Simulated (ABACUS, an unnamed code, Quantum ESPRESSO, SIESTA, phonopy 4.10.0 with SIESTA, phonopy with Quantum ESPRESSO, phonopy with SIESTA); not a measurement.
# Rb3TeI (Pm-3m): frozen phonons in the unit cell, part 3 of 3

Wanted: relaxed cell and Γ modes of Rb3TeI (Pm-3m), from more than one program.

Quantum ESPRESSO 7.5; DFT LDA, plane waves, GBRV ultrasoft pseudopotentials (first level; the others are named where they enter).

So far. Step 6 (Force constants by phonopy, Quantum ESPRESSO LDA (own …): The lowest optical mode at Γ is imaginary, 42i cm⁻¹. Step 8 (Displaced cells, SIESTA LDA DZP (own cell)): The largest force components lie between 0.0076 and 0.12 eV/Å.

The structure was built from a prototype and need not be the compound's stable phase.

### 9. From forces to phonons, SIESTA LDA DZP (own cell)

Level of this step: DFT LDA, numerical atomic orbitals (DZP), PseudoDojo norm-conserving pseudopotentials converted to PSML (phonopy 4.10.0 with SIESTA).

phonons.py reads:

```python
import numpy as np
import phonopy

ph = phonopy.load('phonopy_disp.yaml', produce_fc=False, is_nac=False)
f = np.load('forces.npy')
ph.forces = f - f.mean(axis=1, keepdims=True)
ph.produce_force_constants()
ph.symmetrize_force_constants()
ph.run_qpoints([[0, 0, 0]])
print('THz', np.round(ph.qpoints.frequencies[0], 3))
ph.set_irreps([0, 0, 0], degeneracy_tolerance=0.05)
ph.show_irreps()
```

The run is started by

```bash
$ python phonons.py
```

Output:

```text
THz [-1.49  -1.49  -1.49  -0.817 -0.817 -0.817 -0.     0.     0.     1.362
  1.362  1.362  5.617  5.617  5.617]

-------------------------------
  Irreducible representations
-------------------------------
q-point: [0. 0. 0.]
Point group: m-3m
Point group at q-point: m-3m

Original rotation matrices:

     1         2         3         4         5         6
 --------  --------  --------  --------  --------  --------
  1  0  0  -1  0  0   0 -1  0   0  1  0  -1  0  0   1  0  0
  0  1  0   0 -1  0   1  0  0  -1  0  0   0 -1  0   0  1  0
  0  0  1   0  0 -1   0  0  1   0  0 -1   0  0  1   0  0 -1

     7         8         9        10        11        12
 --------  --------  --------  --------  --------  --------
  0  1  0   0 -1  0   1  0  0  -1  0  0   0 -1  0   0  1  0
 -1  0  0   1  0  0   0 -1  0   0  1  0  -1  0  0   1  0  0
  0  0  1   0  0 -1   0  0 -1   0  0  1   0  0 -1   0  0  1

    13        14        15        16        17        18
 --------  --------  --------  --------  --------  --------
 -1  0  0   1  0  0   0  1  0   0 -1  0   0  0  1   0  0 -1
  0  1  0   0 -1  0   1  0  0  -1  0  0   1  0  0  -1  0  0
  0  0 -1   0  0  1   0  0 -1   0  0  1   0  1  0   0 -1  0

    19        20        21        22        23        24
 --------  --------  --------  --------  --------  --------
  0  0  1   0  0 -1   0  0  1   0  0 -1   0  0  1   0  0 -1
  0 -1  0   0  1  0  -1  0  0   1  0  0   0  1  0   0 -1  0
  1  0  0  -1  0  0   0 -1  0   0  1  0  -1  0  0   1  0  0

    25        26        27        28        29        30
 --------  --------  --------  --------  --------  --------
  0  0 -1   0  0  1   0  0 -1   0  0  1   0  0 -1   0  0  1
  1  0  0  -1  0  0   0 -1  0   0  1  0  -1  0  0   1  0  0
  0 -1  0   0  1  0  -1  0  0   1  0  0   0  1  0   0 -1  0

    31        32        33        34        35        36
 --------  --------  --------  --------  --------  --------
  0  0 -1   0  0  1   0  1  0   0 -1  0   1  0  0  -1  0  0
[...]
37        38        39        40        41        42
 --------  --------  --------  --------  --------  --------
[...]
43        44        45        46        47        48
 --------  --------  --------  --------  --------  --------
[...]
Transformation matrix:

 1.000  0.000  0.000
 0.000  1.000  0.000
 0.000  0.000  1.000

Rotation matrices after transformation matrix:

     E         i        C4        S4       C4^2       sgh
 --------  --------  --------  --------  --------  --------
[...]
C4        S4       C4^2       sgh       C2        sgd
 --------  --------  --------  --------  --------  --------
[...]
C4^2       sgh       C2        sgd       C3        S6
 --------  --------  --------  --------  --------  --------
[...]
C2        sgd       C3        S6        C4        S4
 --------  --------  --------  --------  --------  --------
[...]
C3        S6        C2        sgd       C3        S6
 --------  --------  --------  --------  --------  --------
[...]
C4        S4        C3        S6        C4        S4
 --------  --------  --------  --------  --------  --------
[...]
0  1  0   0 -1  0   0  0  1   0  0 -1   0  0  1   0  0 -1
  1  0  0  -1  0  0   1  0  0  -1  0  0   0 -1  0   0  1  0

    C3        S6        C2        sgd       C3        S6
 --------  --------  --------  --------  --------  --------
  0 -1  0   0  1  0  -1  0  0   1  0  0   0 -1  0   0  1  0
  0  0  1   0  0 -1   0  0  1   0  0 -1   0  0 -1   0  0  1
 -1  0  0   1  0  0   0  1  0   0 -1  0   1  0  0  -1  0  0

    C2        sgd       C3        S6        C4        S4
 --------  --------  --------  --------  --------  --------
 -1  0  0   1  0  0   0  1  0   0 -1  0   1  0  0  -1  0  0
  0  0 -1   0  0  1   0  0 -1   0  0  1   0  0 -1   0  0  1
  0 -1  0   0  1  0  -1  0  0   1  0  0   0  1  0   0 -1  0

Character table:

  1 (  -1.490): T2u
    ( 3,   0.0) ( 3, 180.0) ( 1, 180.0) ( 1,   0.0) ( 1, 180.0) ( 1,   0.0)
    ( 1, 180.0) ( 1,   0.0) ( 1, 180.0) ( 1,   0.0) ( 1,   0.0) ( 1, 180.0)
    ( 1, 180.0) ( 1,   0.0) ( 1,   0.0) ( 1, 180.0) ( 0,   0.0) ( 0,   0.0)
    ( 1,   0.0) ( 1, 180.0) ( 0,   0.0) ( 0,   0.0) ( 1, 180.0) ( 1,   0.0)
    ( 0,   0.0) ( 0,   0.0) ( 1,   0.0) ( 1, 180.0) ( 0,   0.0) ( 0,   0.0)
    ( 1, 180.0) ( 1,   0.0) ( 0,   0.0) ( 0,   0.0) ( 1, 180.0) ( 1,   0.0)
    ( 0,   0.0) ( 0,   0.0) ( 1,   0.0) ( 1, 180.0) ( 0,   0.0) ( 0,   0.0)
    ( 1,   0.0) ( 1, 180.0) ( 0,   0.0) ( 0,   0.0) ( 1, 180.0) ( 1,   0.0)

  4 (  -0.817): T1u
    ( 3,   0.0) ( 3, 180.0) ( 1,   0.0) ( 1, 180.0) ( 1, 180.0) ( 1,   0.0)
    ( 1,   0.0) ( 1, 180.0) ( 1, 180.0) ( 1,   0.0) ( 1, 180.0) ( 1,   0.0)
    ( 1, 180.0) ( 1,   0.0) ( 1, 180.0) ( 1,   0.0) ( 0,   0.0) ( 0,   0.0)
    ( 1, 180.0) ( 1,   0.0) ( 0,   0.0) ( 0,   0.0) ( 1,   0.0) ( 1, 180.0)
    ( 0,   0.0) ( 0,   0.0) ( 1, 180.0) ( 1,   0.0) ( 0,   0.0) ( 0,   0.0)
    ( 1,   0.0) ( 1, 180.0) ( 0,   0.0) ( 0,   0.0) ( 1,   0.0) ( 1, 180.0)
    ( 0,   0.0) ( 0,   0.0) ( 1, 180.0) ( 1,   0.0) ( 0,   0.0) ( 0,   0.0)
    ( 1, 180.0) ( 1,   0.0) ( 0,   0.0) ( 0,   0.0) ( 1,   0.0) ( 1, 180.0)

  7 (  -0.000): T1u
[...]
10 (   1.362): T1u
[...]
13 (   5.617): T1u
    ( 3,   0.0) ( 3, 180.0) ( 1,   0.0) ( 1, 180.0) ( 1, 180.0) ( 1,   0.0)
    ( 1,   0.0) ( 1, 180.0) ( 1, 180.0) ( 1,   0.0) ( 1, 180.0) ( 1,   0.0)
    ( 1, 180.0) ( 1,   0.0) ( 1, 180.0) ( 1,   0.0) ( 0,   0.0) ( 0,   0.0)
    ( 1, 180.0) ( 1,   0.0) ( 0,   0.0) ( 0,   0.0) ( 1,   0.0) ( 1, 180.0)
    ( 0,   0.0) ( 0,   0.0) ( 1, 180.0) ( 1,   0.0) ( 0,   0.0) ( 0,   0.0)
    ( 1,   0.0) ( 1, 180.0) ( 0,   0.0) ( 0,   0.0) ( 1,   0.0) ( 1, 180.0)
    ( 0,   0.0) ( 0,   0.0) ( 1, 180.0) ( 1,   0.0) ( 0,   0.0) ( 0,   0.0)
    ( 1, 180.0) ( 1,   0.0) ( 0,   0.0) ( 0,   0.0) ( 1,   0.0) ( 1, 180.0)
```

Numbers from this step:

| Property | Result |
| --- | --- |
| highest optical zone-centre mode (no LO-TO term) | 187.4 cm⁻¹ |
| lowest optical zone-centre mode | -49.71 cm⁻¹ |

No LO-TO term; unit eigenvectors of the mass-weighted matrix. The modes at Γ (shares of kinetic energy by element, %) (negative means imaginary):

| mode | frequency (cm⁻¹) | symmetry | I % | Te % | Rb % |
| --- | --- | --- | --- | --- | --- |
| 1 | -49.7 | T2u | 0 | 0 | 100 |
| 2 | -49.7 | T2u | 0 | 0 | 100 |
| 3 | -49.7 | T2u | 0 | 0 | 100 |
| 4 | -27.3 | T1u | 39 | 3 | 57 |
| 5 | -27.3 | T1u | 39 | 3 | 57 |
| 6 | -27.3 | T1u | 39 | 3 | 57 |
| 7 | 0.0 | T1u | 25 | 25 | 50 |
| 8 | 0.0 | T1u | 25 | 25 | 50 |
| 9 | 0.0 | T1u | 25 | 25 | 50 |
| 10 | 45.4 | T1u | 36 | 37 | 27 |
| 11 | 45.4 | T1u | 36 | 37 | 27 |
| 12 | 45.4 | T1u | 36 | 37 | 27 |
| 13 | 187.4 | T1u | 0 | 35 | 65 |
| 14 | 187.4 | T1u | 0 | 35 | 65 |
| 15 | 187.4 | T1u | 0 | 35 | 65 |

The highest optical mode goes from 141 cm⁻¹ in the first level to 187 cm⁻¹, in a cell 9.8 % smaller, which alone would push it that way.

### 10. The two compared: Quantum ESPRESSO LDA GBRV ultrasoft 40 (own cell) and SIESTA LDA DZP (own cell)

Both runs label their modes, so like is set beside like.

Worked out from the results:

* root-mean-square difference: 26.62 cm⁻¹
* largest difference: 46.55 cm⁻¹

Optical modes, paired by symmetry label. Frequencies side by side, by row:

| q (reciprocal lattice) | mode | Quantum ESPRESSO LDA GBRV ultrasoft 40 (own cell) (cm⁻¹) | SIESTA LDA DZP (own cell) (cm⁻¹) |
| --- | --- | --- | --- |
| 0 0 0 | 1 | -41.64 | -27.27 |
| 0 0 0 | 2 | -41.64 | -27.27 |
| 0 0 0 | 3 | -41.64 | -27.27 |
| 0 0 0 | 4 | -30.02 | -49.71 |
| 0 0 0 | 5 | -30.02 | -49.71 |
| 0 0 0 | 6 | -30.02 | -49.71 |
| 0 0 0 | 10 | 36.91 | 45.43 |
| 0 0 0 | 11 | 36.91 | 45.43 |
| 0 0 0 | 12 | 36.91 | 45.43 |
| 0 0 0 | 13 | 140.8 | 187.4 |
| 0 0 0 | 14 | 140.8 | 187.4 |
| 0 0 0 | 15 | 140.8 | 187.4 |

The largest difference on the solved modes is 46.5 cm⁻¹, 33 % of the first level's highest frequency, on a mode that goes from 141 to 187 cm⁻¹.

### 11. The ladder

Results are set side by side.

Optical modes at the zone centre, no LO-TO term. Levels:

| level | volume (Å³/atom) | highest (cm⁻¹) | median (cm⁻¹) | lowest optical (cm⁻¹) | imaginary modes |
| --- | --- | --- | --- | --- | --- |
| Quantum ESPRESSO LDA GBRV ultrasoft 40 (own cell) | 59.16 | 140.8 | 3.4 | -41.6 | 6 |
| SIESTA LDA DZP (own cell) | 53.37 | 187.4 | 9.1 | -49.7 | 6 |

The highest mode spans 140.8 to 187.4 cm⁻¹ over the rows.

### 12. Summary of results

| Item | Value |
| --- | --- |
| space group after relaxation | Pm-3m |
| highest and lowest optical mode, Quantum ESPRESSO LDA GBRV ultrasoft 40 (own cell) | 141 and -42 cm⁻¹ |
| highest and lowest optical mode, SIESTA LDA DZP (own cell) | 187 and -50 cm⁻¹ |
| highest optical zone-centre mode (no LO-TO term) (first level) | 140.8 cm⁻¹ |

What this shows: With Quantum ESPRESSO LDA the optical modes of Rb3TeI at the zone centre run from 42i to 141 cm⁻¹, so the structure is a saddle point at this level. Without the LO-TO term the highest polar mode is the transverse one. Each in its own relaxed cell, SIESTA LDA DZP misses Quantum ESPRESSO LDA GBRV ultrasoft 40 by 19 % of its highest frequency (root mean square). Imaginary modes count as negative numbers here; near zero a small change of the force constants moves a frequency far, so these shares overstate differences in soft modes and another measure could rank the levels otherwise. No phonons were obtained from ABACUS LDA. Every level has imaginary modes at the zone centre, so this structure is a saddle point. No LO-TO term was added to the displaced-cell results, so polar modes near Γ lack their splitting. These are harmonic frequencies at zero temperature: anharmonic shifts and linewidths and thermal expansion are left out. Spin-orbit coupling is left out, which can matter for the heavy elements here. The unnamed code's run uses PAW files made for PBE under another functional. The structure is a hypothetical one, built on a prototype.

Wall times in the study that this comes from, which may hold more runs than are used here (LDA, Rb3TeI, 5 atoms, k-mesh 4×4×4), all on 2 threads of Intel Xeon 6975P-C (Granite Rapids), shared host:

| program | run | cutoff | basis | supercell | wall time |
| --- | --- | --- | --- | --- | --- |
| unnamed code | SCF | 420 eV | – | – | 3.5 s |

[Host names and launcher messages were left out of these logs when they were recorded.]

[Logs are printed without paths, hosts, clocks, repeated set-up lines and the standing remarks that a program may print on its own settings, such as how far it seeks lower states.]

[Hosts, paths, dates, database ids (printed as entryN), source tags and the programs' standing remarks are cut or masked in the printed files.]
